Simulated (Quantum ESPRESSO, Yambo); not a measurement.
# A GW chain in Yambo: TeWS (2H monolayer (Janus)), part 3 of 3

How does a plane-wave GW calculation on TeWS (2H monolayer (Janus)) run from the first input to the gap?

Quantum ESPRESSO 7.5 and Yambo 5.3.0; PBE and many-body steps on it, plane waves. Known limits of the many-body steps: not at the basis limit; no spin-orbit coupling.

So far. Step 3 (Bands along the symmetry lines): The gap is 1.224 eV, as in the run before at this level. Step 4 (Empty states on the mesh, 6×6×1 mesh, 73 bands): On this mesh the gap is 1.224 eV.

### Step 6. Screening and self-energy, 6×6×1 mesh, 73 bands, screening to 74.8 eV

Now the one-shot GW correction: screening in the RPA, then the self-energy of the levels asked for.

This step: G0W0 on PBE, plane waves, norm-conserving pseudopotentials.

Input file gw1.in:

```
HF_and_locXC
gw0
dyson
ppa
em1d
rim_cut
rim_w
RandQpts= 3000000
RandGvec= 100 RL
CUTGeo= "slab z"
RandGvecW= 9 RL
EXXRLvcs= 88 Ry
VXCRLvcs= 352 Ry
Chimod= "HARTREE"
% BndsRnXp
 1 | 73 |
%
NGsBlkXp= 5.5 Ry
% LongDrXp
 1 | 1 | 0 |
%
% GbndRnge
 1 | 73 |
%
DysSolver= "n"
ExtendOut
PPAPntXp= 27.21138 eV
% QPkrange
 1 | 1 | 21 | 24 |
 7 | 7 | 21 | 24 |
%
```

The run is started by

```bash
$ OMP_NUM_THREADS=1 mpirun -n 4 yambo -F gw1.in -J gw1 -C gw1 > gw1.log
```

What it wrote:

```text
 Yambo, version 5.3.0

 [02] CORE Variables Setup
 =========================

  [... cell, symmetries and grids as in the set-up ...]

  [02.05] Energies & Occupations
  ==============================

  [X] === General ===
  [X] Electronic Temperature                        :  0.000000  0.000000 [eV K]
  [X] Bosonic    Temperature                        :  0.000000  0.000000 [eV K]
  [X] Finite Temperature mode                       : no
  [X] El. density                                   :  0.27989E+24 [cm-3]
  [X] Fermi Level                                   :  2.392806 [eV]

  [X] === Gaps and Widths ===
  [X] Conduction Band Min                           :  1.224140 [eV]
  [X] Valence Band Max                              :  0.000000 [eV]
  [X] Filled Bands                                  :  22
  [X] Empty Bands                                   :   23   73
  [X] Direct Gap                                    :  1.540961 [eV]
  [X] Direct Gap localized at k                     :   7
  [X] Indirect Gap                                  :  1.224140 [eV]
  [X] Indirect Gap between kpts                     :   1   7
  [X] Last valence band width                       :  1.030875 [eV]
  [X] 1st conduction band width                     :  1.380971 [eV]

 [03] Transferred momenta grid and indexing
 ==========================================

 IBZ Q-points                                      :   7
 BZ  Q-points                                      :   36

 K/Q-points units:
 rlu = crystal or reduced units; cc = cartesian coordinates; iku = interal k-units

 Q [1]          [rlu]:  0.000000  0.000000  0.000000
 Q [2]          [rlu]:  0.91382E-17  0.16667       0.0000
 Q [3]          [rlu]:  0.18276E-16  0.33333       0.0000
 Q [4]          [rlu]: -0.27415E-16 -0.50000       0.0000
 Q [5]          [rlu]:  0.166667  0.166667  0.000000
 Q [6]          [rlu]:  0.166667  0.333333  0.000000
 Q [7]          [rlu]:  0.333333  0.333333  0.000000

 [04] Coloumb potential Random Integration (RIM)
 ===============================================

 Performing RIM of v_slab

  [04.01] RIM initialization
  ==========================

  * Diagonal components only detected *

  8 x (sBL volume)        :  0.051960 [a.u.]
  sBZ random points       :  3000000
  Points outside the sBZ  :  24001124
  RL volume               :  0.233818 [a.u.]
  Integrated volume       :  0.233807 [a.u.]

  [04.02] RIM integrals
  =====================

  Gamma point sphere radius             :  0.044606 [a.u.]
  Points outside the sphere             :  2398760
  [Int_sBZ(q=0) 1/q^2]*(Vol_sBZ)^(-1/3) =:  7.595424
                                 should be <:  7.795600

  Summary of Coulomb integrals for non-metallic bands |Q|[au] RIM/Bare

  Q [1] 0.100000E-4 0.974322 * Q [2] 0.189973 1.052778
  Q [5] 0.329043 1.037860 * Q [3] 0.379946 1.031177
  Q [6] 0.502622 1.019409 * Q [4] 0.569919 1.015517
  Q [7] 0.658086 1.011485
  Non-periodic chartesian directions : none
  Optical renormalization            :  30.23562 [au]
  Polarizability dimension           : length

 [05] Coloumb potential CutOffslab
 =================================

 Cut directionsZ
 Slab Cutoff:Z
 Symmetry test passed : yes

 [06] Dipoles
 ============

  [06.01] Setup: observables and procedures
  =========================================

  [WARNING] [x,Vnl] slows the Dipoles computation. To neglect it rename the ns.kb_pp file

 [07] Dynamic Dielectric Matrix (PPA)
 ====================================

 [WR./gw1//ndb.pp]---------------------------------------------------------------
  Brillouin Zone Q/K grids (IBZ/BZ)                :    7   36    7   36
  RL vectors                                       :  17995 [WF]
  Coulomb cutoff potential                         : slab z
  Electronic Temperature                           :  0.000000 [K]
  Bosonic    Temperature                           :  0.000000 [K]
  PPA    diel. fun.  energies                      : Perdew, Burke & Ernzerhof(X)+Perdew, Burke & Ernzerhof(C)
  wavefunctions                                    : Perdew, Burke & Ernzerhof(X)+Perdew, Burke & Ernzerhof(C)
  Global Gauge                                     : length
  X matrix size                                    :  293
  X band range                                     :    1   73
  X e/h energy range                               : -1.000000 -1.000000 [eV]
  X Time ordering                                  : R
  X Hxc Kernel                                     : HARTREE
  X Drude frequency                                :  0.000000  0.000000
  X poles                                          :  100.0000 [o/o]
  RL vectors in the sum                            :  17995
  [r,Vnl] included                                 : yes
  Field direction                                  :  0.707107E-5  0.707107E-5   0.00000
  BZ energy Double Grid                            : no
  BZ energy DbGd points                            : 0
  BZ Q point size factor                           : -1.000000
  X Optical Averaged directions                    : none

 [08] Local Exchange-Correlation + Non-Local Fock
 ================================================

 [VXC] Plane waves :  118015
 [EXS] Plane waves :  14875

 QP @ state[ 1 ] K range:  1  1
 QP @ state[ 1 ] b range:  21  24
 QP @ state[ 2 ] K range:   7   7
 QP @ state[ 2 ] b range:  21  24

 [xc] Functional : Perdew, Burke & Ernzerhof(X)+Perdew, Burke & Ernzerhof(C)
 [xc] LIBXC used to calculate xc functional
  PP Number of Atomic Species                      :  3
  NLCC RL compoments                               :  118015
  PP Number of Atomic Species                      :  3
  NLCC RL compoments                               :  118015

 [xc] E_xc :  -30.37046 [Ha]
      E_xc :  -60.74092 [Ry]

  Local XC kind (lXC) : Perdew, Burke & Ernzerhof(X)+Perdew, Burke & Ernzerhof(C)
  Non-Local XC kind (nlXC) : Hartree-Fock

  Corrections @ K [1] :  [eV]
 <21|nlXC|21> = -16.61051 -0.11177E-17 <21|lXC|21> = -15.73718 -0.94408E-16
 <22|nlXC|22> = -14.84533  0.57952E-17 <22|lXC|22> = -14.09878 -0.18882E-15
 <23|nlXC|23> = -10.61058 -0.17218E-17 <23|lXC|23> = -15.01243  0.94408E-16
 <24|nlXC|24> = -10.61055  0.34800E-17 <24|lXC|24> = -15.01239 -0.18882E-15

  Corrections @ K [7] :  [eV]
 <21|nlXC|21> = -16.65105  0.80867E-18 <21|lXC|21> = -14.10846  0.94408E-16
 <22|nlXC|22> = -14.94344  0.22014E-17 <22|lXC|22> = -14.67790  0.000000
 <23|nlXC|23> = -11.70772 -0.91882E-18 <23|lXC|23> = -15.95649  0.000000
 <24|nlXC|24> = -9.998997  0.25191E-17 <24|lXC|24> = -14.49113 -0.94408E-16

  [08.01] Hartree-Fock occupations report
  =======================================

  [Hartree-Fock] === General ===
  [Hartree-Fock] Electronic Temperature             :  0.000000  0.000000 [eV K]
  [Hartree-Fock] Bosonic    Temperature             :  0.000000  0.000000 [eV K]
  [Hartree-Fock] Finite Temperature mode            : no
  [Hartree-Fock] El. density                        :  0.27989E+24 [cm-3]
  [Hartree-Fock] Fermi Level                        :  2.392806 [eV]

  [Hartree-Fock] === Gaps and Widths ===
  [Hartree-Fock] Conduction Band Min                :  1.299902 [eV]
  [Hartree-Fock] Valence Band Max                   : -0.303343 [eV]
  [Hartree-Fock] Filled Bands                       :  22
  [Hartree-Fock] Empty Bands                        :   23   73
  [Hartree-Fock] Direct Gap                         :  1.850323 [eV]
  [Hartree-Fock] Direct Gap localized at k          :   5
  [Hartree-Fock] Indirect Gap                       :  1.603245 [eV]
  [Hartree-Fock] Indirect Gap between kpts          :   2   5
  [Hartree-Fock] Last valence band width            :  0.727532 [eV]
  [Hartree-Fock] 1st conduction band width          :  5.707055 [eV]

 [09] Dyson equation: Newton solver
 ==================================

  [09.01] RIM-W interpolation
  ===========================

  [WARNING] RIM-W works only for 2D semiconductors with slab cutoff
  Found compatible q grid: 2D
  q_min[ 1 ]:  0.16667      0.11904E-11   0.0000     [rlu]
   0.166667  0.083333  0.000000 [iku]
  q_min[ 2 ]:  0.91382E-17  0.16667       0.0000     [rlu]
   0.91382E-17  0.16667       0.0000     [iku]
  G-vectors :   9
  G-vectors loaded:   63
  Number of interpolated frequencies:  2

  Evaluating coefficients q = 0
  Evaluating coefficients q = 0

  [09.02] RIM-W integrals
  =======================

  8 x (sBL volume)        :  0.051960 [a.u.]
  sBZ random points       :  3000000
  Points outside the sBZ  :  24001124
  RL volume               :  0.233818 [a.u.]
  Integrated volume       :  0.233807 [a.u.]

  [09.03] RIM integrals
  =====================

  Comparison between head Wc = W - v averages: < Wc > [au] RIM-W/RIM

   < -Wc [Q = 1] > 0.429228E-1 0.702474E-4 * < -Wc [Q = 2] > 0.005636 0.005440
   < -Wc [Q = 3] > 0.999575E-3 0.980301E-3 * < -Wc [Q = 4] > 0.338291E-3 0.334763E-3
   < -Wc [Q = 5] > 0.001453 0.001418 * < -Wc [Q = 6] > 0.477643E-3 0.472272E-3
   < -Wc [Q = 7] > 0.227788E-3 0.226290E-3

  Comparison between head Wc = W - v averages: < Wc > [au] RIM-W/RIM

   < -Wc [G = 1,G`=0] > 0.429228E-1 0.702474E-4 * < -Wc [G = 2,G`=0] >-0.002592 0.000000
   < -Wc [G = 3,G`=0] >-0.002592 0.000000 * < -Wc [G = 4,G`=0] >-0.153344E-4  0.00000
   < -Wc [G = 5,G`=0] >-0.153303E-4  0.00000 * < -Wc [G = 6,G`=0] > 0.174142E-3  0.00000
   < -Wc [G = 7,G`=0] > 0.174142E-3  0.00000 * < -Wc [G = 8,G`=0] >-0.217852E-4  0.00000
   < -Wc [G = 9,G`=0] >-0.217863E-4  0.00000

 [10] G0W0 (W PPA)
 =================

 [  GW  ] Bands range     :    1   73
 [GW/PPA] G damping       :  0.100000 [eV]

 QP @ state[ 1 ] K range:  1  1
 QP @ state[ 1 ] b range:  21  24
 QP @ state[ 2 ] K range:   7   7
 QP @ state[ 2 ] b range:  21  24

  Sc/G bands                                       :    1   73
  Sc/G damping                                     :  0.100000 ev
  Sc bands terminator                              : no
  Sx RL components                                 :  14875

  QP @ state[ 1 ] K range                          :  1  1
  QP @ state[ 1 ] b range                          :  21  24
  QP @ state[ 2 ] K range                          :   7   7
  QP @ state[ 2 ] b range                          :  21  24
  GF energies kind                                 : Perdew, Burke & Ernzerhof(X)+Perdew, Burke & Ernzerhof(C)
  GF WF`s kind                                     : Perdew, Burke & Ernzerhof(X)+Perdew, Burke & Ernzerhof(C)
  Xs energies kind                                 : Perdew, Burke & Ernzerhof(X)+Perdew, Burke & Ernzerhof(C)
  Xs WF`s kind                                     : Perdew, Burke & Ernzerhof(X)+Perdew, Burke & Ernzerhof(C)

 [14] Game Over & Game summary
```

Numbers from this step:

```
G0W0 gap on the points computed              : 2.238 eV
starting gap on the mesh                     : 1.224 eV
k of the valence top                         : 0, 0, 0
k of the conduction bottom                   : 0.3333, 0.3333, 0
least direct G0W0 gap on the computed points : 2.409 eV
Z at the valence top                         : 0.7412
Z at the conduction bottom                   : 0.7363
```

The gap on the mesh goes from 1.22 eV to 2.24 eV, a correction of +1.01 eV.

Limits: finite bands, cutoff and mesh; no spin-orbit coupling. v1 is the top filled band, c1 the lowest empty one. The levels before and after the correction (eV, zero at the valence-band top of each column):

```
           conduction bottom  valence top
Kohn-Sham               1.22         0.00
     G0W0               2.24         0.00
```

```
                        level  energy (eV)
Kohn-Sham                Γ v2       -0.967
Kohn-Sham                Γ v1        0.000
Kohn-Sham             Γ c1-c2        2.605
Kohn-Sham  (0.333 0.333 0) v2       -2.222
Kohn-Sham  (0.333 0.333 0) v1       -0.317
Kohn-Sham  (0.333 0.333 0) c1        1.224
Kohn-Sham  (0.333 0.333 0) c2        2.386
     G0W0                Γ v2       -0.769
     G0W0                Γ v1        0.000
     G0W0             Γ c1-c2        3.473
     G0W0  (0.333 0.333 0) v2       -2.534
     G0W0  (0.333 0.333 0) v1       -0.171
     G0W0  (0.333 0.333 0) c1        2.238
     G0W0  (0.333 0.333 0) c2        3.265
```

### Step 7. Where the time went

Times are wall times on the hardware named with each run, good to a factor of about two.

```
                          step     time  memory (GiB)
                  ground state     41 s           0.7
bands along the symmetry lines     13 s          0.52
      empty states on the mesh     19 s          0.75
```

### Step 8. What came out

| Quantity | Value |
| --- | --- |
| PBE gap | 1.22 eV, indirect |
| G0W0 gap on the mesh | 2.24 eV |
| GW settings | 6×6×1 mesh, 73 bands, screening to 74.8 eV, Godby-Needs plasmon pole |
| known limits | not at the basis limit; no spin-orbit coupling |

What this shows: G0W0 moves the gap on the mesh from 1.22 eV to 2.24 eV (+1.01 eV), with Z of 0.74 and 0.74 at the edges. Only 2 of the mesh's irreducible points were corrected, so a valley elsewhere could overtake. The dearest step here is «screening and self-energy». Bands and cutoff are finite, so the gap is not at the basis limit. The miss can reach some tenths of an eV and take either sign; the mesh is an error of its own. In the G0W0 run levels were corrected at 2 k points alone, so a gap called «on the mesh» is the least over those, and an edge elsewhere would be missed. The many-body steps are scalar-relativistic: spin-orbit coupling is not in them.

[Paths, hosts, dates, memory and timing lines, banners, echoed tables and standing remarks are left out of the program output.]

[Logs are printed without paths, hosts, clocks, repeated set-up lines and the standing remarks that a program may print on its own settings, such as how far it seeks lower states.]

[Runs of the session that timed out or met a known fault of the program may be left out.]

[Hosts, paths, dates, database ids (printed as entryN), source tags and the programs' standing remarks are cut or masked in the printed files.]
